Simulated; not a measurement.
# A thicker film of BaO (110) from five thinner ones

In a field along its normal an insulating film takes a dipole p. Written as a length, p/(ε₀AE), it should grow by 1 − 1/ε for each ångström added.

How it was computed: unnamed code, plane waves with PAW datasets (the program's set soft_2), PBEsol; rocksalt films relaxed at a bulk in-plane lattice constant near the measured one, then held in weak fields of both signs with a dipole correction (A is the cell's area, E the outer field).

| run | distance between the outer atoms (Å) | p/(ε₀AE) (Å) |
| --- | --- | --- |
| 5 units | 7.529 | 8.458 |
| 6 units | 9.619 | 9.835 |
| 8 units | 13.464 | 12.788 |
| 9 units | 15.319 | 14.282 |
| 12 units | 21.156 | 18.691 |
| 16 units | 28.852 | ? |

Q: Estimate the withheld value from the rows shown.

A least-squares line through the 5 rows shown has slope 0.7569 and intercept 2.6552; no row lies more than 0.104 Å off it. That slope means ε = 1/(1 − 0.7569) = 4.11. At 28.852 it gives 0.7569 × 28.852 + 2.6552 = 24.493 Å, beyond the rows fitted. Rounding and scatter of the rows alone allow about ±0.236 Å there.

The run itself gives 24.593 Å: a miss of +0.100 Å, or 0.4 % of the value. The length is met to within 1 %, though ε is more sensitive than the length: the two thickest films give ε = 4.29.

**Limits.** This is the electronic response alone. A unit is one step of the cut along the normal (a plane, a pair of planes or a cell), and the layers relax along it, away from their bulk spacing where the functional's lattice constant differs from the one held.

Measured cost of this study's runs, whether or not they are used above (PBEsol, BaO, k-mesh 8×6×1, cutoff 420 eV), all on 16 threads of Arm Neoverse V2, shared host:

| run | atoms | runs | wall time |
| --- | --- | --- | --- |
| relaxation of atoms | 10 | 3 | 26 to 30 s each |
| SCF | 10 | 3 | 6 to 7.7 s each |
| relaxation of atoms | 12 | 1 | 44 s |
| SCF | 12 | 3 | 8.1 to 9.8 s each |
| relaxation of atoms | 16 | 3 | 50 to 69 s each |
| SCF | 16 | 3 | 13 to 16 s each |
| relaxation of atoms | 18 | 1 | 80 s |
| SCF | 18 | 3 | 18 to 22 s each |
| relaxation of atoms | 24 | 3 | 1.8 to 2.4 min each |
| SCF | 24 | 3 | 30 to 38 s each |
| relaxation of atoms | 32 | 1 | 5 min |
| SCF and DOS | 32 | 1 | 57 s |
| SCF | 32 | 2 | 66 to 71 s each |
